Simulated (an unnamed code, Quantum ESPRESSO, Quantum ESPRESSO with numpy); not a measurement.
# Quantum ESPRESSO and the unnamed code on the carriers of NaAgBr2 (invented, started as alpha-NaFeO2), part 3 of 4

Aim: do two plane-wave programs agree on the gap, masses and deformation potentials of NaAgBr2 (invented, started as alpha-NaFeO2)?

Quantum ESPRESSO 7.5 and the unnamed code; DFT PBEsol, scalar-relativistic, plane waves, GBRV ultrasoft pseudopotentials (the session's first sound run).

So far, gap on the ground-state mesh (eV): step 2 (ground state, Quantum ESPRESSO) 1.99.

## 4. Effective masses, Quantum ESPRESSO

The curvature is taken from levels at small steps around each extremum, in 13 directions and at two step lengths.

The input, bands.in:

```
&CONTROL
  verbosity = 'high'
  calculation = 'bands'
  prefix      = 'x'
  outdir      = './tmp'
  pseudo_dir  = './pseudo'
/
&SYSTEM
  nbnd = 31
  ibrav       = 0
  nat         = 4
  ntyp        = 3
  ecutwfc     = 45.0
  ecutrho     = 270.0
  occupations = 'fixed'
/
&ELECTRONS
  diago_full_acc = .true.
  diago_thr_init = 1.0d-9
  conv_thr         = 1.0d-12
  mixing_beta      = 0.7
  electron_maxstep = 100
/
ATOMIC_SPECIES
 Na     22.9898  Na.upf
 Ag    107.8682  Ag.upf
 Br     79.9040  Br.upf
CELL_PARAMETERS angstrom
     2.072593190    1.196612236    6.568019842
    -2.072593190    1.196612236    6.568019842
     0.000000000   -2.393224472    6.568019842
ATOMIC_POSITIONS crystal
 Na     0.000000000   0.000000000   0.000000000
 Ag     0.500000000   0.500000000   0.500000000
 Br     0.245311784   0.245311784   0.245311784
 Br     0.754688216   0.754688216   0.754688216
K_POINTS crystal
 159
   0.000000000  0.000000000  0.000000000 1
   0.002638908 -0.002638908  0.000000000 1
   0.001523574  0.001523574 -0.003047148 1
   0.008362663  0.008362663  0.008362663 1
   0.002943319 -0.000788660 -0.002154659 1
   0.000788660 -0.002943319  0.002154659 1
   0.007779285  0.004047306  0.005913295 1
  -0.004047306 -0.007779285 -0.005913295 1
      [... 151 more points cut here ...]
```

Started as:

```sh
> OMP_NUM_THREADS=1 mpirun -n 4 pw.x -nk 4 -in bands.in > bands.out
```

Numbers of over 12 decimals in the logs are rounded to 6 here.

Log:

```text
[banner, memory and clock lines left out]
Program PWSCF v.7.5

     Atomic positions and unit cell read from directory:
     ./tmp/x.save/

     Message from routine setup:
     using ibrav=0 with symmetry is DISCOURAGED, use correct ibrav instead

     G-vector sticks info

     bravais-lattice index     =            0
     lattice parameter (alat)  =      13.2100  a.u.
     unit-cell volume          =     659.5532 (a.u.)^3
     number of atoms/cell      =            4
     number of atomic types    =            3
     number of electrons       =        42.00
     number of Kohn-Sham states=           31
     kinetic-energy cutoff     =      45.0000  Ry
     charge density cutoff     =     270.0000  Ry
     Exchange-correlation= SLA  PW   PSX  PSC
                           (   1   4  10   8   0   0   0)

     celldm(1)=  13.210038  celldm(2)=   0.000000  celldm(3)=   0.000000
     celldm(4)=   0.000000  celldm(5)=   0.000000  celldm(6)=   0.000000

     crystal axes: (cart. coord. in units of alat)
               a(1) = (   0.296489   0.171178   0.939570 )
               a(2) = (  -0.296489   0.171178   0.939570 )
               a(3) = (   0.000000  -0.342356   0.939570 )

     reciprocal axes: (cart. coord. in units 2 pi/alat)
               b(1) = (  1.686402  0.973645  0.354772 )
               b(2) = ( -1.686402  0.973645  0.354772 )
               b(3) = (  0.000000 -1.947289  0.354772 )

     PseudoPot. # 1 for Na read from file:
     ./pseudo/Na.upf
     Pseudo is Ultrasoft, Zval =  9.0
     Using radial grid of  819 points,  5 beta functions with:
                l(1) =   0
                l(2) =   0
                l(3) =   1
                l(4) =   1
                l(5) =   2
     Q(r) pseudized with  8 coefficients,  rinner =    1.250   1.250   1.250
                                                       1.250   1.250

     PseudoPot. # 2 for Ag read from file:
     ./pseudo/Ag.upf
     Pseudo is Ultrasoft + core correction, Zval = 19.0
     Using radial grid of  887 points,  6 beta functions with:
                l(1) =   0
                l(2) =   0
                l(3) =   1
                l(4) =   1
                l(5) =   2
                l(6) =   2
     Q(r) pseudized with  6 coefficients,  rinner =    1.300   1.300   1.300
                                                       1.300   1.300

     PseudoPot. # 3 for Br read from file:
     ./pseudo/Br.upf
     Pseudo is Ultrasoft + core correction, Zval =  7.0
     Using radial grid of  879 points,  6 beta functions with:
                l(1) =   0
                l(2) =   0
                l(3) =   1
                l(4) =   1
                l(5) =   2
                l(6) =   2
     Q(r) pseudized with  8 coefficients,  rinner =    1.200   1.200   1.200
                                                       1.200   1.200

     atomic species   valence    mass     pseudopotential
     Na                9.00    22.98980     Na( 1.00)
     Ag               19.00   107.86820     Ag( 1.00)
     Br                7.00    79.90400     Br( 1.00)

     12 Sym. Ops., with inversion, found

   Cartesian axes

     site n.     atom                  positions (alat units)
         1        Na     tau(   1) = (   0.0000000   0.0000000   0.0000000  )
         2        Ag     tau(   2) = (   0.0000000   0.0000000   1.4093553  )
         3        Br     tau(   3) = (  -0.0000000  -0.0000000   0.6914629  )
         4        Br     tau(   4) = (   0.0000000   0.0000000   2.1272477  )

   Crystallographic axes

     site n.     atom                  positions (cryst. coord.)
         1        Na     tau(   1) = (  0.0000000  0.0000000  0.0000000  )
         2        Ag     tau(   2) = (  0.5000000  0.5000000  0.5000000  )
         3        Br     tau(   3) = (  0.2453118  0.2453118  0.2453118  )
         4        Br     tau(   4) = (  0.7546882  0.7546882  0.7546882  )

     number of k points=   159
                       cart. coord. in units 2pi/alat
        k(    1) = (   0.0000000   0.0000000   0.0000000), wk =   0.0125786
        k(    2) = (   0.0089005   0.0000000  -0.0000000), wk =   0.0125786
        k(    3) = (   0.0000000   0.0089005   0.0000000), wk =   0.0125786
        k(    4) = (   0.0000000   0.0000000   0.0089005), wk =   0.0125786
        k(    5) = (   0.0062936   0.0062936  -0.0000000), wk =   0.0125786
        k(    6) = (   0.0062936  -0.0062936   0.0000000), wk =   0.0125786
        [...]

                       cryst. coord.
        k(    1) = (   0.0000000   0.0000000   0.0000000), wk =   0.0125786
        k(    2) = (   0.0026389  -0.0026389  -0.0000000), wk =   0.0125786
        k(    3) = (   0.0015236   0.0015236  -0.0030471), wk =   0.0125786
        k(    4) = (   0.0083627   0.0083627   0.0083627), wk =   0.0125786
        k(    5) = (   0.0029433  -0.0007887  -0.0021547), wk =   0.0125786
        k(    6) = (   0.0007887  -0.0029433   0.0021547), wk =   0.0125786
        [...]

     Dense  grid:    49397 G-vectors     FFT dimensions: (  72,  72,  72)

     Smooth grid:    26909 G-vectors     FFT dimensions: (  60,  60,  60)

     The potential is recalculated from file :
     ./tmp/x.save/charge-density

     Starting wfcs are   26 randomized atomic wfcs +    5 random wfcs

     Band Structure Calculation
     Davidson diagonalization with overlap

     Computing kpt #:     1  of    40 on this pool

     Computing kpt #:     2  of    40 on this pool
     c_bands:  1 eigenvalues not converged

     Computing kpt #:     3  of    40 on this pool
     c_bands:  1 eigenvalues not converged

     Computing kpt #:     4  of    40 on this pool

     Computing kpt #:     5  of    40 on this pool
     c_bands:  1 eigenvalues not converged

     Computing kpt #:     6  of    40 on this pool
     c_bands:  1 eigenvalues not converged

     Computing kpt #:     7  of    40 on this pool
     c_bands:  1 eigenvalues not converged

     Computing kpt #:     8  of    40 on this pool
     c_bands:  1 eigenvalues not converged

     Computing kpt #:     9  of    40 on this pool
     c_bands:  1 eigenvalues not converged

     Computing kpt #:    10  of    40 on this pool
     c_bands:  1 eigenvalues not converged

     Computing kpt #:    11  of    40 on this pool
     c_bands:  1 eigenvalues not converged

     Computing kpt #:    12  of    40 on this pool
     c_bands:  1 eigenvalues not converged

     Computing kpt #:    13  of    40 on this pool
     c_bands:  1 eigenvalues not converged

     Computing kpt #:    14  of    40 on this pool
     c_bands:  1 eigenvalues not converged

     Computing kpt #:    15  of    40 on this pool
     c_bands:  1 eigenvalues not converged

     Computing kpt #:    16  of    40 on this pool
     c_bands:  1 eigenvalues not converged

[...]
c_bands:  1 eigenvalues not converged

[...]
c_bands:  1 eigenvalues not converged

[...]
c_bands:  1 eigenvalues not converged

[...]
c_bands:  1 eigenvalues not converged

[...]
c_bands:  1 eigenvalues not converged

[...]
c_bands:  1 eigenvalues not converged

[...]
c_bands:  1 eigenvalues not converged

[...]
c_bands:  1 eigenvalues not converged

[...]
c_bands:  1 eigenvalues not converged

[...]
Computing kpt #:    33  of    40 on this pool

     Computing kpt #:    34  of    40 on this pool

     Computing kpt #:    35  of    40 on this pool

     Computing kpt #:    36  of    40 on this pool

     Computing kpt #:    37  of    40 on this pool

     Computing kpt #:    38  of    40 on this pool
     c_bands:  1 eigenvalues not converged

     Computing kpt #:    39  of    40 on this pool

     Computing kpt #:    40  of    40 on this pool

     ethr =  1.00E-09,  avg # of iterations = 69.7

     End of band structure calculation

          k = 0.0000 0.0000 0.0000 (  3375 PWs)   bands (ev):

   -84.3670 -47.9165 -47.9058 -47.9058 -45.3574 -17.4498 -17.4435 -17.4435
    -9.2336  -8.7873   0.9187   1.8074   1.8074   3.0224   3.0224   3.3622
     3.7887   3.7887   3.9550   4.9911   4.9911   7.0930   9.4821  12.5912
    12.5912  13.2143  14.4109  14.4109  14.8495  16.6663  17.1695

          k = 0.0089 0.0000-0.0000 (  3373 PWs)   bands (ev):

   -84.3670 -47.9165 -47.9058 -47.9058 -45.3574 -17.4498 -17.4435 -17.4435
    -9.2335  -8.7873   0.9188   1.8073   1.8074   3.0222   3.0222   3.3620
     3.7883   3.7888   3.9550   4.9907   4.9910   7.0939   9.4829  12.5884
    12.5916  13.2162  14.4095  14.4110  14.8501  16.6678  17.1653

          k = 0.0000 0.0089 0.0000 (  3371 PWs)   bands (ev):

   -84.3670 -47.9164 -47.9058 -47.9058 -45.3574 -17.4498 -17.4435 -17.4435
    -9.2335  -8.7873   0.9188   1.8073   1.8074   3.0222   3.0222   3.3620
     3.7883   3.7888   3.9550   4.9907   4.9910   7.0939   9.4829  12.5884
    12.5916  13.2162  14.4095  14.4110  14.8501  16.6678  17.1655

          k = 0.0000 0.0000 0.0089 (  3369 PWs)   bands (ev):

   -84.3670 -47.9164 -47.9058 -47.9058 -45.3574 -17.4498 -17.4435 -17.4435
    -9.2335  -8.7874   0.9190   1.8074   1.8074   3.0224   3.0224   3.3622
     3.7886   3.7886   3.9543   4.9911   4.9911   7.0939   9.4821  12.5914
    12.5914  13.2138  14.4111  14.4111  14.8481  16.6681  17.1662

     [... levels at further points cut ...]
          k = 0.8946 0.4354-0.4062 (  3367 PWs)   bands (ev):

   -84.3670 -47.9164 -47.9068 -47.9061 -45.3571 -17.4571 -17.4464 -17.4456
    -8.8376  -8.7811   0.8659   1.6323   1.9214   2.1446   2.7986   3.0423
     3.1052   3.2273   3.3739   4.9797   5.0068   8.5226   9.7318  11.5978
    12.7247  13.0914  13.6280  14.6520  16.7920  17.1085  17.2747

     XML data file, pseudopotentials, collected wavefunctions
```

Hardware: 4 MPI ranks of Arm Neoverse V2, shared host.

This step gave:

```yaml
gap: 1.993 eV
least_direct_gap_at_the_extrema: 2.102 eV
```

Principal masses from central differences at 0.008 and 0.03 1/Å; none where several bands meet, where no mass tensor could be fitted or where the gap at the point is too small for a parabola; 0.04 and 0.08 1/Å away from Γ, extrapolated to zero step, since the plane-wave count jumps with k. Band extrema:

```csv
band,point,k1,k2,k3,valleys in the zone,degeneracy,E - E_VBM (eV),direct gap there (eV),m1 (m_e),m2 (m_e),m3 (m_e),DOS mass of one valley (m_e),conductivity mass (m_e),non-parabolicity (1/eV)
conduction,Γ,0,0,0,1,1,1.993,2.102,0.249,0.249,0.253,0.25,0.25,-
valence,T,0.5,0.5,0.5,1,2,0,3.514,-,-,-,-,-,-
valence,F,0,-0.5,0.5,3,1,-0.0743,3.441,0.592,2.14,9.79,2.32,1.33,-
```

Cartesian directions of the cell. Directional masses, by row:

```csv
band,point,branch from the edge,offset from the edge (eV),m along 100 (m_e),m along 010 (m_e),m along 001 (m_e),m along 110 (m_e),m along 101 (m_e),m along 011 (m_e),m along 111 (m_e)
conduction,Γ,1,0,0.249,0.249,0.253,0.249,0.251,0.251,0.25
valence,T,1,0,3.08,3.07,3.55,3.07,3.29,3.27,3.23
valence,T,2,0,0.418,0.418,3.55,0.418,0.747,0.748,0.591
valence,F,1,0,1.97,0.773,2.16,4.53,2.37,1.23,4.09
valence,F,2,0.0224,1.45,1.71,0.775,1.38,0.575,0.717,0.59
```

The refined gap is 1.993 eV, within a few meV of the value on the ground-state mesh.

## 5. Transport from the interpolated bands, Quantum ESPRESSO

Boltzmann transport with one relaxation time: doping only moves the chemical potential, and τ drops out of the Seebeck and Hall coefficients.

This step: DFT PBEsol, scalar-relativistic, plane waves, GBRV ultrasoft pseudopotentials (Quantum ESPRESSO with numpy post-processing).

Numbers from this step:

- hole density-of-states mass at 300 K: 4.31 m_e, all valleys
- electron density-of-states mass at 300 K: 0.252 m_e, all valleys; rough where light
- gap used: 1.993 eV

Mean of the diagonal. Table of Seebeck coefficient by n-type doping:

```csv
n-type doping (cm^-3),300 K (μV/K),600 K (μV/K),900 K (μV/K)
1.0e17,-514,-605,-660
1.0e18,-318,-408,-462
3.0e18,-228,-315,-368
1.0e19,-139,-217,-268
3.0e19,-76.9,-137,-182
1.0e20,-36.7,-72.2,-104
3.0e20,-19.7,-37.6,-55.9
1.0e21,-8.6,-18.2,-
```

Mean of the diagonal. Seebeck coefficient against p-type doping:

```csv
p-type doping (cm^-3),300 K (μV/K),600 K (μV/K),900 K (μV/K)
1.0e17,934,1053,1085
1.0e18,735,854,887
3.0e18,641,760,793
1.0e19,538,656,689
3.0e19,445,561,594
1.0e20,347,458,491
3.0e20,267,365,396
1.0e21,196,265,293
```

Settings: bands on 12×12×12 points, 1084 star functions (5 a point), sums on 81×81×81; no shift of the gap.

## 6. Deformation potentials, Quantum ESPRESSO

Levels of different cells share no zero. Differences between bands need none; single edges are taken against the potential at the nuclei and a deep semicore band.

Numbers from this step:

```
modulus for uniform scaling (Voigt)     : 32.8 GPa
conduction volume potential             : -3.391 eV, from the deepest semicore band
valence volume potential                : -1.772 eV, from the deepest semicore band
bulk modulus                            : 32.5 GPa
volume deformation potential of the gap : -1.619 eV, dE_gap/dlnV
pressure coefficient of the gap         : 49.6 meV/GPa
```

Central differences at +-0.01; hydro per unit volume strain; mean over a degenerate set; potential at the nuclei: smooth potential under a Gaussian of 0.2 Å, mean over atoms; neither reference gives absolute potentials. Deformation, by row:

```csv
strain,band,point,kx (Å⁻¹),ky (Å⁻¹),kz (Å⁻¹),"dE/d(strain), from the electrostatic potential at the nuclei (eV)",the same from the deepest semicore band (eV),lowest branch less the mean (eV),highest branch less the mean (eV)
hydro,conduction,Γ,0,0,0,-2.7,-3.391,-,-
hydro,valence,T,0,0,-0.478,-1.081,-1.772,0,0
zz,conduction,Γ,0,0,0,-2.299,-3.569,-,-
zz,valence,T,0,0,-0.478,-0.727,-1.996,0,0
```

One per cent more volume, by uniform scaling, moves the gap of 1.99 eV by -16 meV.

## 7. Bands over the whole zone, the unnamed code

This step: DFT PBEsol, scalar-relativistic, plane waves, PAW; PAW set soft_1 (unnamed code).

The input, input.yaml:

```yaml
crystal:
  lattice:
    - [2.0725931899, 1.1966122361, 6.568019842]
    - [-2.0725931899, 1.1966122361, 6.568019842]
    - [0.0, -2.3932244722, 6.568019842]
  atoms:
    - { symbol: Na, position: [0.0, 0.0, 0.0] }
    - { symbol: Ag, position: [0.5, 0.5, 0.5] }
    - { symbol: Br, position: [0.245311784, 0.245311784, 0.245311784] }
    - { symbol: Br, position: [0.754688216, 0.754688216, 0.754688216] }
kpoints:
  mp_grid: { grid: [9, 9, 9] }
  band_path:
    path:
      - [[0.0, 0.0, 0.0], [0.5, 0.5, 0.5], [0.8112051, 0.1887949, 0.5]]
      - [[0.5, -0.1887949, 0.1887949], [0.5, 0.0, 0.0], [0.0, 0.0, 0.0], [0.34439745, -0.34439745, 0.0]]
      - [[0.65560255, 0.0, 0.34439745], [0.5, 0.0, 0.5], [0.0, 0.0, 0.0]]
    npoints: 8
hamiltonian:
  xc: pbesol
  pseudopotentials: { kind: paw, paw: { folder: soft_1 }, xc_functional: pbe }
scf:
  occupations: { method: gaussian, width: 0.01 }
  n_extra_bands: 10
output:
  eigenvalues: true
  boltztrap: { nscf_kmesh: [12, 12, 12] }
checkpoint:
  read: start.run
  write: ck
  compress: false
  write_wavefunctions: false
  write_every: 100000
```

Started as:

```sh
> dft run input.yaml --threads 4 --pin off --max-ram 9216MiB --backend cpu --events-out ev --progress --plain --runs-dir out
```

Log:

```text
Warning: checkpoint.read: basis.xc_grid differs: saved 2, current 1 (points along each axis for each point of the dense box; where the key is left out runs that use forces, runs that use the stress, dielectric runs by a finite field, finite-displacement phonons, runs of phonons.displacement_patterns under a GGA or a meta-GGA, phonons by method: dfpt, dielectric runs by the response, runs on support functions, runs on [...]
[...]
--- Band table (eV; the first three rows and the last of 85) ---
  k-point 0: bands = [... 17 lower, 3.8136, 3.9798, 5.0175, 5.0175, 7.1216, 9.5055, 12.6113, 12.6113, ... 6 higher]
  k-point 1: bands = [... 17 lower, 3.8393, 3.9117, 4.8502, 4.9685, 7.6457, 9.9337, 11.8382, 12.8505, ... 6 higher]
  k-point 2: bands = [... 17 lower, 3.6847, 3.7999, 4.6572, 4.8908, 8.6793, 10.5157, 11.4168, 13.1011, ... 6 higher]
  k-point 84: bands = [... 17 lower, 3.7111, 3.8755, 4.8312, 5.0849, 8.8819, 9.7308, 12.3362, 12.5320, ... 6 higher]
[key lines of the parts left out:]
SCF converged after 2 iterations
Free energy (F): -14474.755939 eV
Fermi energy:    6.122430 eV
```

Run time: 7 s. Hardware: 4 threads; peak memory 0.58 GiB.

This step gave:

```yaml
free_energy: -14474.7559 eV
energy_per_atom: -3618.6890 eV
volume_per_atom: 24.43 Å³/atom
gap_on_the_ground_state_mesh: 1.998 eV
direct_gap_on_the_ground_state_mesh: 2.104 eV
```

The electronic bands at the labelled points (eV, zero at the Fermi level of the run; v1 is the highest filled band, c1 the lowest empty one):

```csv
point,v4,v3,v2,v1,c1,c2,c3,c4
Γ,-2.31,-2.14,-1.10,-1.10,1.00,3.38,6.49,6.49
halfway,-2.38,-2.38,-1.05,-1.05,1.68,3.38,6.65,6.65
T,-2.45,-2.45,-1.00,-1.00,2.52,3.18,6.27,6.85
halfway,-2.51,-2.32,-1.69,-1.23,3.25,4.50,5.80,6.27
H2,-2.61,-2.57,-1.52,-1.38,3.46,4.88,5.66,6.16
jump to H0,-2.61,-2.57,-1.52,-1.38,3.46,4.88,5.66,6.16
halfway,-2.71,-2.52,-1.49,-1.44,3.57,5.55,5.81,5.90
L,-2.89,-2.69,-1.52,-1.24,3.19,4.43,5.96,6.19
halfway,-2.46,-2.36,-1.49,-1.24,2.79,4.37,5.44,6.87
Γ,-2.31,-2.14,-1.10,-1.10,1.00,3.38,6.49,6.49
halfway,-2.61,-2.27,-1.58,-1.17,3.16,4.56,5.35,6.91
S0,-2.60,-2.57,-1.50,-1.40,3.48,5.15,5.47,6.20
jump to S2,-2.60,-2.57,-1.50,-1.40,3.48,5.15,5.47,6.20
halfway,-2.73,-2.64,-1.32,-1.21,2.81,4.20,5.62,5.98
F,-2.89,-2.73,-1.09,-1.07,2.37,3.56,5.47,6.74
halfway,-2.55,-2.41,-1.27,-1.17,2.75,3.86,5.61,6.92
Γ,-2.31,-2.14,-1.10,-1.10,1.00,3.38,6.49,6.49
```

The path shows an indirect gap of 2.00 eV (valence top at T, conduction bottom at Γ). The least direct gap is 2.10 eV.

[end of part 3 of 4]

[Launcher and loader lines and one remark on files are left out of these logs.]

[Logs are printed without paths, hosts, clocks, repeated set-up lines and the standing remarks that a program may print on its own settings, such as how far it seeks lower states.]

[Hosts, paths, dates, database ids (printed as entryN), source tags and the programs' standing remarks are cut or masked in the printed files.]
